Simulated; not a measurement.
Consider CdAu in the L11 ordering, space group R-3m.

The structure is trigonal, space group R-3m (No. 166). The conventional cell has a = 3.084 Å, b = 3.084 Å, c = 14.181 Å, α = 90.00°, β = 90.00°, γ = 120.00°. Nearest to Au lie 6 Cd at 2.96 Å and 6 Au at 3.08 Å. Nearest to Cd lie 6 Au at 2.96 Å and 6 Cd at 3.08 Å. Farther neighbours are not listed.

```
Au Cd
1.0
     4.18306    2.00208    2.00208
     2.00208    4.18306    2.00208
     2.00208    2.00208    4.18306
Au Cd
1 1
Direct
  0.00000 0.00000 0.00000
  0.50000 0.50000 0.50000
```

Computed with an electronic-structure code: DFT PBE, scalar-relativistic, plane waves, PAW. Run with cutoff 420 eV, 6×6×6 k-mesh, Methfessel-Paxton occupations, smearing width 0.2 eV, 12×12×12 scattering mesh, electron occupations off, 2×2×2 q-mesh. No spin–orbit coupling, which matters for Au. The structure is a hand-built model.

The structure was built from a prototype and need not be the compound's stable phase.

Question: Predict the Eliashberg function α²F against phonon energy.

λ = 2∫α²F(ω)/ω dω weights soft modes most: the lower half of the spectrum holds 56 % of the area but 77 % of λ. The coupling constant from the curve is λ = 0.48; modes below 5.67 meV give half. Distinct peaks of the Eliashberg function α²F (α²F) stand at 4.27, 6.79, 14.07 and 15.61 meV; the one at 4.27 meV is strongest.

The Eliashberg function α²F has structure finer than the step of the table below, so its rows give means over 0.5 meV, whole bins alone (the curve runs from 0.07 to 17.9 meV). Peaks (meV: height): α²F 4.27: 0.303, 6.79: 0.212, 14.07: 0.142, 15.61: 0.194; α²F tr 4.27: 0.39, 6.79: 0.225, 14.07: 0.119, 15.61: 0.143.

The Eliashberg function α²F by phonon energy; means over each step:

```tsv
phonon energy (meV)	α²F	α²F tr
0.5	6.2e-5	5.0e-5
1.0	0.00167	0.00110
1.5	0.00957	0.00786
2.0	0.0187	0.0184
2.5	0.0315	0.0344
3.0	0.0518	0.0585
3.5	0.0916	0.108
4.0	0.226	0.279
4.5	0.258	0.333
5.0	0.186	0.234
5.5	0.137	0.164
6.0	0.139	0.153
6.5	0.171	0.181
7.0	0.147	0.154
7.5	0.138	0.148
8.0	0.121	0.133
8.5	0.102	0.111
9.0	0.0917	0.0958
9.5	0.0663	0.0669
10.0	0.0585	0.0579
10.5	0.0624	0.0597
11.0	0.0534	0.0473
11.5	0.0522	0.0443
12.0	0.0504	0.0413
12.5	0.0514	0.0409
13.0	0.0644	0.0516
13.5	0.0699	0.0560
14.0	0.123	0.102
14.5	0.0897	0.0741
15.0	0.0938	0.0763
15.5	0.171	0.127
16.0	0.157	0.117
16.5	0.115	0.0858
17.0	0.0637	0.0466
17.5	0.0245	0.0181
```

The run (DFPT phonons and electron-phonon coupling, PBE, CdAu, 2 atoms, k-mesh 6×6×6, cutoff 420 eV, q-mesh 2×2×2, dense mesh 12×12×12) took 68 s on 4 threads of Intel Xeon Platinum 8488C (Sapphire Rapids), shared host.

[Logs are printed without paths, hosts, clocks, repeated set-up lines and the standing remarks that a program may print on its own settings, such as how far it seeks lower states.]

[Hosts, paths, dates, database ids (printed as entryN), source tags and the programs' standing remarks are cut or masked in the printed files.]
